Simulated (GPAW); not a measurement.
## Ir chain with CO on top of one atom: current against bias, fitted and tested on a withheld row

System: Ir chain with CO on top of one atom, 17 Ir, 1 C and 1 O in the cell. Cell as run: a = 9.000, b = 9.000, c = 39.100 Å, angles 90.0, 90.0, 90.0°, 19 atoms. From the study “Ballistic transport through an Ir chain with CO on top of one atom, from relaxation to T(E)”.

Method: GPAW LCAO, PAW setups; relaxation of the junction within the symmetry of its start, lead ends held; GPAW LCAO, PAW setups; Landauer transmission from Green's functions with principal layers (ASE), zero bias (GPAW 26.7.0). Settings shared by all rows: DZP basis, PBE, grid spacing 0.18 Å, smearing width 0.1 eV, energies (-2, 2, 0.025) eV, broadening 0.0001 eV, 1×1×2 SCF mesh, 10 k-points along the leads, period 11.5 Å, temperature 300 K. This run has no spin polarisation, although Ir can carry a moment. The leads kept an estimated spacing and the cell its length, so the junction may be under some tension or compression. The geometry comes from the orbital basis, which tends to overbind, and kept the symmetry of the start, so a structure of lower symmetry may lie lower. The run had no spin polarisation, so a magnetic state, which chains and small molecules with open shells often have, wasn't tested. Spin-orbit coupling is left out, which matters for the heavy atoms here. The currents use the zero-bias T(E) throughout, which holds only while the bias is small against the distance to the nearest feature.

Current through one cell, from the zero-bias transmission. not self-consistent under bias; the bias window is split evenly.

Computed values, one withheld:

```
bias (V)  current (μA)
     0.1          18.5
     0.2          36.1
     0.5          87.2
       1             ?
     1.5         266.1
       2         332.3
```

Choose a law, fit it, and give the withheld current (bias = 1 V).

**Law.** With a transmission fixed at zero bias and a window split evenly, the current is odd in the bias: the first term is the conductance and the next ones follow the change of the transmission across the window. In symbols, I = c1 V + c3 V³ + c5 V⁵, with current in μA.

**Fit.** Least squares on 5 rows gives c1 = 174.687, c3 = 5.4612 and c5 = -1.8985.

```
bias (V)  computed     fit  computed − fit
     0.1      18.5   17.47            1.03
     0.2      36.1   34.98            1.12
     0.5      87.2   87.97           -0.77
     1.5     266.1  266.05            0.05
       2     332.3  332.31           -0.01
```

In this fit the linear term is a conductance of 2.25 G₀ (G₀ = 77.48 μS).

**Prediction.** At bias = 1 V the law predicts 178.25 μA. The computed value is 181.6 μA, 3.35 above the prediction (1.9 % of it). The row lies between fitted rows, so this is an interpolation. The miss is 4.4 times the rms residual of the fit, 0.76.

Run time: 5.5 min on 1 thread of Arm Neoverse V1, shared host (GPAW, transmission, PBE, LCAO, Ir17CO, 19 atoms, k-mesh 1×1×2, basis dzp, transverse mesh 1×1).

[Logs are printed without paths, hosts, clocks, repeated set-up lines and the standing remarks that a program may print on its own settings, such as how far it seeks lower states.]

[Hosts, paths, dates, database ids (printed as entryN), source tags and the programs' standing remarks are cut or masked in the printed files.]
